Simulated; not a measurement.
# Changed inputs in constrained RPA: TcTe2 (1H sheet)

Wanted: the sensitivity and cost of U and J for TcTe2 (1H sheet).

Program: an electronic-structure code. Level of theory: constrained RPA on PBEsol, plane waves, PAW. Results are calculated unless marked as measured.

## (1) Set-up

The cell holds 3 atoms: 1 Tc and 2 Te. Cell: a = 3.617 Å, b = 3.617 Å, c = 31.232 Å, α = 90.0°, β = 90.0°, γ = 120.0°. Vacuum lies along c.

The structure was relaxed with PBEsol. The structure was generated from a model, not taken from a measurement. The runs that relaxed it are not among those shown. The program's search for lower electronic states was switched off, so nothing shows that the state found is the lowest. Spin-orbit coupling is left out unless a step names it. The default PAW set here is soft_2. Its files were made with PBE. The Coulomb interaction is cut off across the vacuum.

## (2) Base: Tc d + anion p, bands v8 to c3, 6×6×1 mesh, medium accuracy

Constrained RPA screens the interaction with every transition except those inside the target bands, which a later many-body model would treat itself.

Input file input.yaml:

```yaml
crystal:
  lattice:
    - [-3.13204895, 1.8082893, 0.0]
    - [0.0, -3.61657861, 0.0]
    - [0.0, 0.0, 31.23161672]
  atoms:
    - { symbol: Tc, position: [0.0, 0.0, 0.3096908754] }
    - { symbol: Te, position: [0.3333333333, 0.6666666667, 0.362565765] }
    - { symbol: Te, position: [0.3333333333, 0.6666666667, 0.2568159858] }
  periodic: [true, true, false]
kpoints:
  mp_grid: { grid: [6, 6, 1] }
hamiltonian:
  xc: pbesol
scf:
  occupations: { method: gaussian, width: 0.08 }
  n_extra_bands: 19
  max_iter: 150
  lower_state_search: "off"
output:
  crpa:
    kmesh: [6, 6, 1]
    target_bands: [v8, c3]
    projections: [{ species: Tc, l: d, shell: 4 }, { species: Te, l: p, shell: 5 }]
  local_orbitals:
    kmesh: [12, 12, 1]
    orbitals: [{ species: Tc, l: d, shell: 4 }, { species: Te, l: p, shell: 5 }]
    window: { bands: [v8, c3] }
    seedname: lo
```

Run with:

```
$ dft run input.yaml --threads 8 --pin off --max-ram 14745MiB --backend cpu --events-out ev --progress --plain --runs-dir out
```

Numbers of over 12 decimals in the logs are rounded to 6 here.

What it wrote:

```text
scf.n_extra_bands = 19 over 24 filled bands (N_el = 47.0): the run solves 43 bands
Engine: dft, aarch64-unknown-linux-gnu
Pseudopotentials: kind: paw
Pseudopotential: Tc, paw, valence charge 15, recommended cutoff 500 eV (normal), Tc.paw
Pseudopotential: Te, paw, valence charge 16, recommended cutoff 420 eV (normal), Te.paw
Functional definition: PBEsol
  exchange = pbesol_x
  correlation = pbesol_c
Crystal: 3 atoms, lattice volume = 353.770 Å³
Basis set: ecut = 500 eV, 9089 PW (Γ)
Bands: 43, of which v1, the nominal top of the filled ones, is band 24 counted from 1 (23 counted from 0)
Symmetry: 12 space group operations
Space group: P-6m2 (ITA 187), of the structure as read, at distance tolerance 7.1e-5 Å
k-points: 7 of 36 (time reversal used)
Non-local potential: Tc, projectors of the file, l = 0: 3, l = 1: 3, l = 2: 2, l = 3: 2
Non-local potential: Te, projectors of the file, l = 0: 2, l = 1: 2, l = 2: 2, l = 3: 2
PAW form: soft (Blöchl's): semilocal exchange-correlation on the pseudo side does not see the compensation charge
PAW frozen core: Tc, regenerated for the run's functional, and the local potential with it (the file was generated under x = pbe(κ = 0.804, μ = 0.219515), c = pbe(β = 0.066725))
PAW frozen core: Te, regenerated for the run's functional, and the local potential with it (the file was generated under x = pbe(κ = 0.804, μ = 0.219515), c = pbe(β = 0.066725))
PAW one-centre angular grid: Tc, 590 points (default); XC on 64 Gauss nodes
PAW one-centre angular grid: Te, 590 points (default); XC on 64 Gauss nodes
Initial density: superposition of atomic densities (neutral atoms: chi_scale 0, normalization atom)
Initial wavefunctions: pseudopotential atomic-orbital guess
Functional: x = pbesol(κ = 0.804, μ = 0.123457), c = pbesol(β = 0.046)
SCF iter   1: F=—  HF=-19142.637931 eV  |F-HF|=—  |Δ(HF+E_count)|=         —  Δρ=3.29e-2  dr2=1.42e1  ethr=3.10e-3  ⟨swp⟩=13.4  Hψ=2298  notcnv=0  defer=46
preconditioner: auto → LDOS  [insulator: Δε(μ)=0.239 eV  Ē_g=12.707 eV  σ=0.080 eV  W_gap=0.67  n_scr=18 (ndim 8)  ℏωp=8.6 eV  f_vac=0.756  D(μ)=1.07/eV (n_scr^D=6)  ε∞_Penn≈1.5  β→1.0]
SCF iter   2: F=—  HF=-19143.120732 eV  |F-HF|=—  |Δ(HF+E_count)|=   4.83e-1  Δρ=4.42e-2  dr2=1.95e1  ethr=3.10e-3  ⟨swp⟩=4.7  Hψ=672  notcnv=0  defer=90
SCF iter   3: F=—  HF=-19140.885528 eV  |F-HF|=—  |Δ(HF+E_count)|=    2.24e0  Δρ=9.64e-3  dr2=6.01e-1  ethr=3.10e-3  ⟨swp⟩=5.0  Hψ=663  notcnv=0  defer=91
SCF iter   4: F=—  HF=-19140.820378 eV  |F-HF|=—  |Δ(HF+E_count)|=   6.52e-2  Δρ=2.41e-3  dr2=1.65e-2  ethr=1.28e-3  ⟨swp⟩=3.6  Hψ=446  notcnv=0  defer=90
SCF iter   5: F=—  HF=-19140.812903 eV  |F-HF|=—  |Δ(HF+E_count)|=   7.47e-3  Δρ=9.12e-4  dr2=2.66e-3  ethr=3.51e-5  ⟨swp⟩=4.0  Hψ=551  notcnv=0  defer=90
[...]
Harris-Foulkes:  -19140.812323 eV  (|F-HF|=2.25e-8)
Internal energy: -19140.808891 eV  (E = F + TS)
E sigma→0 (E₀):  -19140.810607 eV
Entropy (-TS):   -0.003432 eV (-1.144 meV/atom)
Fermi energy:    -4.035586 eV
--- Per-component energies (eV) ---
  E_band       = -1404.361721
  E_kinetic    = 989.875408
  E_local      = -112042.464371  (includes V_loc(G=0)·N_el)
  E_nonlocal   = -326.451611
  E_hartree    = 55680.862660
  E_xc         = -485.141488
  E_vxc        = -503.060129  (∫ρ·V_xc dr)
  E_paw        = -12390.255947  (= ΣΔE_a)
  E_vpaw       = -883.978464  (= ΣTr[D̂ρ^β])
  E_aug_tail   = -0.000086  (compensation charges beyond the density's cutoff)
  E_ewald      = 49431.790069
  E_core_change = 0.976475  (= ΣΔE_core)
  E_smearing   = -0.003432  (= −TS)
  E_closure    = 0.000000  (closes the sum)
  Σ components = -19140.812323   (vs F -19140.812323, Δ=0.00e0)
--- Band table (eV; the first three rows and the last of 7) ---
  k-point 0: bands = [... 20 lower, -6.4885, -6.0977, -5.3023, -2.1418, -2.1418, -1.7987, -1.7987, -0.5995, ... 15 higher]
  k-point 1: bands = [... 20 lower, -6.8591, -5.5687, -5.5193, -3.0882, -3.0434, -2.5325, -1.8722, -0.1324, ... 15 higher]
  k-point 2: bands = [... 20 lower, -6.3678, -6.0746, -6.0579, -3.7891, -3.6787, -2.4953, -1.5278, 0.2326, ... 15 higher]
  k-point 6: bands = [... 20 lower, -7.7629, -6.5239, -5.4561, -4.7318, -3.0884, -3.0836, -1.2590, -0.0706, ... 15 higher]
  the weakly bound empty levels are not read free of the cell's end (no_gap_told)
--- cRPA (band scheme, projected local orbitals): target bands 17..27 (1-based), 11 Wannier function(s), 6×6×1 mesh, 54 bands' worth read of 59 solved, ecut_chi 136.0 eV, v(q+G=0) probe_charge, pair densities all_electron ---
  bands read: the sum over 54 bands ends inside a degenerate multiplet in 1 slot, whose members it reads at an even weight; the widest, k=0: bands 54 to 55 (counted from 1) at 1/2 each
  χ-basis size per q: N_G = 1248..1314
  window electrons = 15.0000, filled by tetrahedron_uncorrected; constrained ε̄⁻¹(q = 0, 0) head = 0.788787; min gauge Gram eig = 0.6789
  Kanamori averages over each shell's own Wannier functions (sites counted from 0, functions from 1):
  Each shell's averages of U are screened by what lies outside the whole window alone: parameters of one model of all the shells.
    Site 0, 4D, 5 of 5 d orbitals (Wannier functions 1, 2, 3, 4, 5; wannier90's mr 1, 2, 3, 4, 5):
      screened: U = 5.8767 eV, U' = 5.1164 eV, J = 0.3888 eV
      screened, to within: U = 1.7e-2 eV, U' = 1.7e-2 eV, J = 6.4e-4 eV
      bare: V = 13.8704 eV, V' = 12.8525 eV, J = 0.5175 eV
    Site 1, 5P, 3 of 3 p orbitals (Wannier functions 6, 7, 8; wannier90's mr 1, 2, 3):
      screened: U = 5.0860 eV, U' = 4.3939 eV, J = 0.3599 eV
      screened, to within: U = 1.6e-2 eV, U' = 1.6e-2 eV, J = 5.5e-4 eV
      bare: V = 9.7076 eV, V' = 8.6071 eV, J = 0.5729 eV
    Site 2, 5P, 3 of 3 p orbitals (Wannier functions 9, 10, 11; wannier90's mr 1, 2, 3):
      screened: U = 5.0860 eV, U' = 4.3939 eV, J = 0.3599 eV
      screened, to within: U = 1.6e-2 eV, U' = 1.6e-2 eV, J = 5.5e-4 eV
      bare: V = 9.7076 eV, V' = 8.6071 eV, J = 0.5729 eV
  Hermiticity witness max|P − P†| over intra, direct and exchange elements: 7.55e-15 eV (screened), 1.78e-15 eV (bare)
  Reality witness max|Im| over intra, direct and exchange elements: 2.75e-9 eV (screened), 4.71e-12 eV (bare)
[key lines of the parts left out:]
SCF converged after 9 iterations
Free energy (F): -19140.812323 eV
```

Run time: 8.9 min. Hardware: 8 threads of Arm Neoverse V2, shared host; peak memory 4.8 GiB.

Numbers from this step:

```
U                                                 : 5.877 eV
U prime (inter-orbital)                           : 5.116 eV
J                                                 : 0.3888 eV
bare V                                            : 13.87 eV
bare J                                            : 0.5175 eV
stated bound on U                                 : 0.01664 eV
U over bare V                                     : 0.4237
electrons in the window                           : 15.00
head of the constrained inverse dielectric matrix : 0.7888
least eigenvalue of the projection's overlap      : 0.6789
target functions                                  : 11
bands in the sums                                 : 54
r.m.s. miss of the model bands                    : 0.001138 eV
width of the target bands                         : 9.140 eV
weight of the projected orbitals in the window    : 0.9380
```

On the Tc d shell, screening brings the on-site interaction from 13.9 eV down to U = 5.88 eV.

## (3) Changed: 3×3×1 mesh

input.yaml, the sections that differ from step 2:

```yaml
output:
  crpa:
    kmesh: [3, 3, 1]
    target_bands: [v8, c3]
    projections: [{ species: Tc, l: d, shell: 4 }, { species: Te, l: p, shell: 5 }]
# crystal, kpoints, hamiltonian, scf: as in step 2
```

What it wrote:

```text
[...]
Crystal: 3 atoms, lattice volume = 353.770 Å³
Basis set: ecut = 500 eV, 9089 PW (Γ)
Bands: 43, of which v1, the nominal top of the filled ones, is band 24 counted from 1 (23 counted from 0)
Symmetry: 12 space group operations
[...]
k-points: 7 of 36 (time reversal used)
[...]
SCF iter   1: F=—  HF=-19142.637931 eV  |F-HF|=—  |Δ(HF+E_count)|=         —  Δρ=3.29e-2  dr2=1.42e1  ethr=3.10e-3  ⟨swp⟩=13.4  Hψ=2298  notcnv=0  defer=46
[...]
SCF iter   9: F=-19140.812323 eV  HF=-19140.812323 eV  |F-HF|=2.25e-8  |Δ(HF+E_count)|=   1.50e-7  Δρ=2.31e-6  dr2=8.07e-9  ethr=2.13e-10  ⟨swp⟩=24.1  Hψ=2646  notcnv=0
SCF 1 converged in 9 iterations: F = -19140.812323 eV  dr2 = 8.07e-9
[...]
NSCF: frozen V_eff on 3 k-points
[...]
cRPA screening: q 1/9
cRPA screening: q 2/9
cRPA screening: q 4/9
cRPA screening: q 8/9 (q-point 5)
SCF converged after 9 iterations
[...]
k-point 2: bands = [... 20 lower, -6.3678, -6.0746, -6.0579, -3.7891, -3.6787, -2.4953, -1.5278, 0.2326, ... 15 higher]
  k-point 6: bands = [... 20 lower, -7.7629, -6.5239, -5.4561, -4.7318, -3.0884, -3.0836, -1.2590, -0.0706, ... 15 higher]
  the weakly bound empty levels are not read free of the cell's end (no_gap_told)
[...]
χ-basis size per q: N_G = 1248..1286
[...]
screened: U = 5.8566 eV, U' = 5.0921 eV, J = 0.3884 eV
      screened, to within: U = 2.0e-2 eV, U' = 2.0e-2 eV, J = 7.3e-4 eV
      bare: V = 13.9568 eV, V' = 12.9326 eV, J = 0.5174 eV
    Site 1, 5P, 3 of 3 p orbitals (Wannier functions 6, 7, 8; wannier90's mr 1, 2, 3):
      screened: U = 5.1945 eV, U' = 4.4870 eV, J = 0.3699 eV
      screened, to within: U = 1.8e-2 eV, U' = 1.8e-2 eV, J = 6.5e-4 eV
      bare: V = 9.9523 eV, V' = 8.8306 eV, J = 0.5854 eV
    Site 2, 5P, 3 of 3 p orbitals (Wannier functions 9, 10, 11; wannier90's mr 1, 2, 3):
      screened: U = 5.1945 eV, U' = 4.4870 eV, J = 0.3699 eV
      screened, to within: U = 1.8e-2 eV, U' = 1.8e-2 eV, J = 6.5e-4 eV
      bare: V = 9.9523 eV, V' = 8.8306 eV, J = 0.5854 eV
[...]
[key lines of the parts left out:]
Free energy (F): -19140.812323 eV
Fermi energy:    -4.035586 eV
```

It took 94 s on 8 threads; peak memory 3.9 GiB; 12 min of CPU time.

Numbers from this step:

```yaml
u: 5.857 eV
u_prime_inter_orbital: 5.092 eV
j: 0.3884 eV
bare_v: 13.96 eV
bare_j: 0.5174 eV
stated_bound_on_u: 0.01921 eV
u_over_bare_v: 0.4196
electrons_in_the_window: 15.00
head_of_the_constrained_inverse_dielectric_matrix: 0.7488
least_eigenvalue_of_the_projection_s_overlap: 0.7058
target_functions: 11
bands_in_the_sums: 54
width_of_the_target_bands: 9.140 eV
weight_of_the_projected_orbitals_in_the_window: 0.9380
```

On the Tc d shell, screening brings the on-site interaction from 14.0 eV down to U = 5.86 eV.

## (4) Changed: accuracy low

Edit input.yaml of step 3 so:

```diff
@@ -21,4 +21,5 @@
   crpa:
-    kmesh: [3, 3, 1]
+    kmesh: [6, 6, 1]
     target_bands: [v8, c3]
     projections: [{ species: Tc, l: d, shell: 4 }, { species: Te, l: p, shell: 5 }]
+    accuracy: low
```

What it wrote:

```text
[...]
Crystal: 3 atoms, lattice volume = 353.770 Å³
Basis set: ecut = 500 eV, 9089 PW (Γ)
Bands: 43, of which v1, the nominal top of the filled ones, is band 24 counted from 1 (23 counted from 0)
Symmetry: 12 space group operations
[...]
k-points: 7 of 36 (time reversal used)
[...]
screened: U = 5.0863 eV, U' = 4.3954 eV, J = 0.3592 eV
      screened, to within: U = 1.6e-1 eV, U' = 1.6e-1 eV, J = 6.4e-3 eV
      bare: V = 9.7076 eV, V' = 8.6071 eV, J = 0.5729 eV
    Site 2, 5P, 3 of 3 p orbitals (Wannier functions 9, 10, 11; wannier90's mr 1, 2, 3):
      screened: U = 5.0863 eV, U' = 4.3954 eV, J = 0.3592 eV
      screened, to within: U = 1.6e-1 eV, U' = 1.6e-1 eV, J = 6.4e-3 eV
      bare: V = 9.7076 eV, V' = 8.6071 eV, J = 0.5729 eV
[...]
[key lines of the parts left out:]
SCF converged after 9 iterations
Free energy (F): -19140.812323 eV
Fermi energy:    -4.035586 eV
```

Elapsed: 9.3 min, on 8 threads; peak memory 4.5 GiB; 72 min of CPU time.

This step gave:

| Property | Result |
| --- | --- |
| U | 5.878 eV |
| U prime (inter-orbital) | 5.119 eV |
| J | 0.3883 eV |
| bare V | 13.87 eV |
| bare J | 0.5175 eV |
| stated bound on U | 0.1548 eV |
| U over bare V | 0.4238 |
| electrons in the window | 15.00 |
| head of the constrained inverse dielectric matrix | 0.7888 |
| least eigenvalue of the projection's overlap | 0.6789 |
| target functions | 11 |
| bands in the sums | 54 |
| width of the target bands | 9.140 eV |
| weight of the projected orbitals in the window | 0.9380 |

On the Tc d shell, screening brings the on-site interaction from 13.9 eV down to U = 5.88 eV.

## (5) Changed: sums over states

Edit input.yaml of step 4 so:

```diff
@@ -24,2 +24,4 @@
     projections: [{ species: Tc, l: d, shell: 4 }, { species: Te, l: p, shell: 5 }]
-    accuracy: low
+    accuracy: sum_over_states
+    n_empty_bands: 48
+    ecut_chi: 70
```

What it wrote:

```text
[...]
Crystal: 3 atoms, lattice volume = 353.770 Å³
Basis set: ecut = 500 eV, 9089 PW (Γ)
Bands: 43, of which v1, the nominal top of the filled ones, is band 24 counted from 1 (23 counted from 0)
Symmetry: 12 space group operations
[...]
k-points: 7 of 36 (time reversal used)
[...]
screened: U = 6.1530 eV, U' = 5.3184 eV, J = 0.4290 eV
      bare: V = 13.8704 eV, V' = 12.8525 eV, J = 0.5175 eV
    Site 1, 5P, 3 of 3 p orbitals (Wannier functions 6, 7, 8; wannier90's mr 1, 2, 3):
      screened: U = 5.2898 eV, U' = 4.4931 eV, J = 0.4140 eV
      bare: V = 9.7076 eV, V' = 8.6071 eV, J = 0.5729 eV
    Site 2, 5P, 3 of 3 p orbitals (Wannier functions 9, 10, 11; wannier90's mr 1, 2, 3):
      screened: U = 5.2898 eV, U' = 4.4931 eV, J = 0.4140 eV
      bare: V = 9.7076 eV, V' = 8.6071 eV, J = 0.5729 eV
[...]
[key lines of the parts left out:]
SCF converged after 9 iterations
Free energy (F): -19140.812323 eV
Fermi energy:    -4.035586 eV
```

Elapsed: 41 s, on 8 threads; peak memory 1.8 GiB.

This variant gives U = 6.15 eV against 5.88 eV. It is a finite sum over empty states with no bound on its error and stays out of the table below.

## (6) Changed: more bands than orbitals

Edit input.yaml of step 5 so:

```diff
@@ -22,6 +22,3 @@
     kmesh: [6, 6, 1]
-    target_bands: [v8, c3]
+    target_bands: [v8, c4]
     projections: [{ species: Tc, l: d, shell: 4 }, { species: Te, l: p, shell: 5 }]
-    accuracy: sum_over_states
-    n_empty_bands: 48
-    ecut_chi: 70
```

What it wrote:

```text
Error: invalid value for `output.crpa.projections`: 11 orbital(s) selected but the target window spans 12 band(s); name one orbital per band of it
```

It took 0.1 s on 8 threads; peak memory 0.079 GiB.

The input was rejected at the start.

The program's message: “Error: invalid value for `output.crpa.projections`: 11 orbital(s) selected but the target window spans 12 band(s); name one orbital per band of it”

The fault put into this input: more bands than orbitals.

## (7) Changed: r2SCAN

This step: constrained RPA on r2SCAN, plane waves, PAW.

Edit input.yaml of step 6 so:

```diff
@@ -13,3 +13,3 @@
 hamiltonian:
-  xc: pbesol
+  xc: r2scan
 scf:
@@ -22,3 +22,3 @@
     kmesh: [6, 6, 1]
-    target_bands: [v8, c4]
+    target_bands: [v8, c3]
     projections: [{ species: Tc, l: d, shell: 4 }, { species: Te, l: p, shell: 5 }]
```

What it wrote:

```text
[...]
Crystal: 3 atoms, lattice volume = 353.770 Å³
Basis set: ecut = 500 eV, 9089 PW (Γ), exchange–correlation on 108×108×960 points (64 copies of the dense FFT grid, shifted against one another)
Bands: 43, of which v1, the nominal top of the filled ones, is band 24 counted from 1 (23 counted from 0)
Symmetry: 12 space group operations
[...]
k-points: 7 of 36 (time reversal used)
[...]
screened: U = 5.3103 eV, U' = 4.5971 eV, J = 0.3697 eV
      screened, to within: U = 1.7e-2 eV, U' = 1.7e-2 eV, J = 5.9e-4 eV
      bare: V = 9.7750 eV, V' = 8.6596 eV, J = 0.5790 eV
    Site 2, 5P, 3 of 3 p orbitals (Wannier functions 9, 10, 11; wannier90's mr 1, 2, 3):
      screened: U = 5.3103 eV, U' = 4.5971 eV, J = 0.3697 eV
      screened, to within: U = 1.7e-2 eV, U' = 1.7e-2 eV, J = 5.9e-4 eV
      bare: V = 9.7750 eV, V' = 8.6596 eV, J = 0.5790 eV
[...]
[key lines of the parts left out:]
SCF converged after 9 iterations
Free energy (F): -19399.508605 eV
Fermi energy:    -4.139290 eV
```

The job ended after 11 min (8 threads; peak memory 5.3 GiB; 84 min of CPU time).

This step gave:

| Item | Value |
| --- | --- |
| U | 6.187 eV |
| U prime (inter-orbital) | 5.408 eV |
| J | 0.3972 eV |
| bare V | 14.00 eV |
| bare J | 0.5227 eV |
| stated bound on U | 0.01784 eV |
| U over bare V | 0.4419 |
| electrons in the window | 15.00 |
| head of the constrained inverse dielectric matrix | 0.8028 |
| least eigenvalue of the projection's overlap | 0.6872 |
| target functions | 11 |
| bands in the sums | 54 |
| width of the target bands | 9.627 eV |
| weight of the projected orbitals in the window | 0.9398 |

On the Tc d shell, screening brings the on-site interaction from 14.0 eV down to U = 6.19 eV.

## (8) Side by side

Times are wall times on 8 threads of Arm Neoverse V2, shared host, good to a factor of about two.

```csv
run,bare V (eV),U (eV),J (eV),bound on U (eV),width (eV),time
target window,13.87,5.877,0.389,0.0166,9.14,8.9 min
3×3×1 mesh,13.96,5.857,0.388,0.0192,9.14,94 s
accuracy low,13.87,5.878,0.388,0.1548,9.14,9.3 min
r2SCAN,14.00,6.187,0.397,0.0178,9.63,11 min
```

## (9) Results

- target window: U 5.88 eV, J 0.39 eV
- 3×3×1 mesh: U 5.86 eV, J 0.39 eV
- accuracy low: U 5.88 eV, J 0.39 eV
- r2SCAN: U 6.19 eV, J 0.40 eV

**Reading.** 3×3×1 mesh moves U by −0.02 eV (within the solver's bounds, for the mean over orbitals) at 0.18 times the time. Accuracy low moves U by +0.002 eV (within the solver's bounds, for the mean over orbitals). r2SCAN moves U by +0.31 eV. The printed bound covers the solver alone, not the mesh, and no denser mesh than the base was run. The parent state is non-magnetic and the interaction static (zero frequency); U depends on the window and the orbitals, so it belongs to this model alone. A window that holds the anion p bands defines a model with explicit ligands; its U belongs to that model and is not the U of DFT+U.

[Paths, hosts, dates, memory and timing lines, banners, echoed tables and standing remarks are left out of the program output.]

[Logs are printed without paths, hosts, clocks, repeated set-up lines and the standing remarks that a program may print on its own settings, such as how far it seeks lower states.]

[Runs of the session that timed out or met a known fault of the program may be left out.]

[Hosts, paths, dates, database ids (printed as entryN), source tags and the programs' standing remarks are cut or masked in the printed files.]
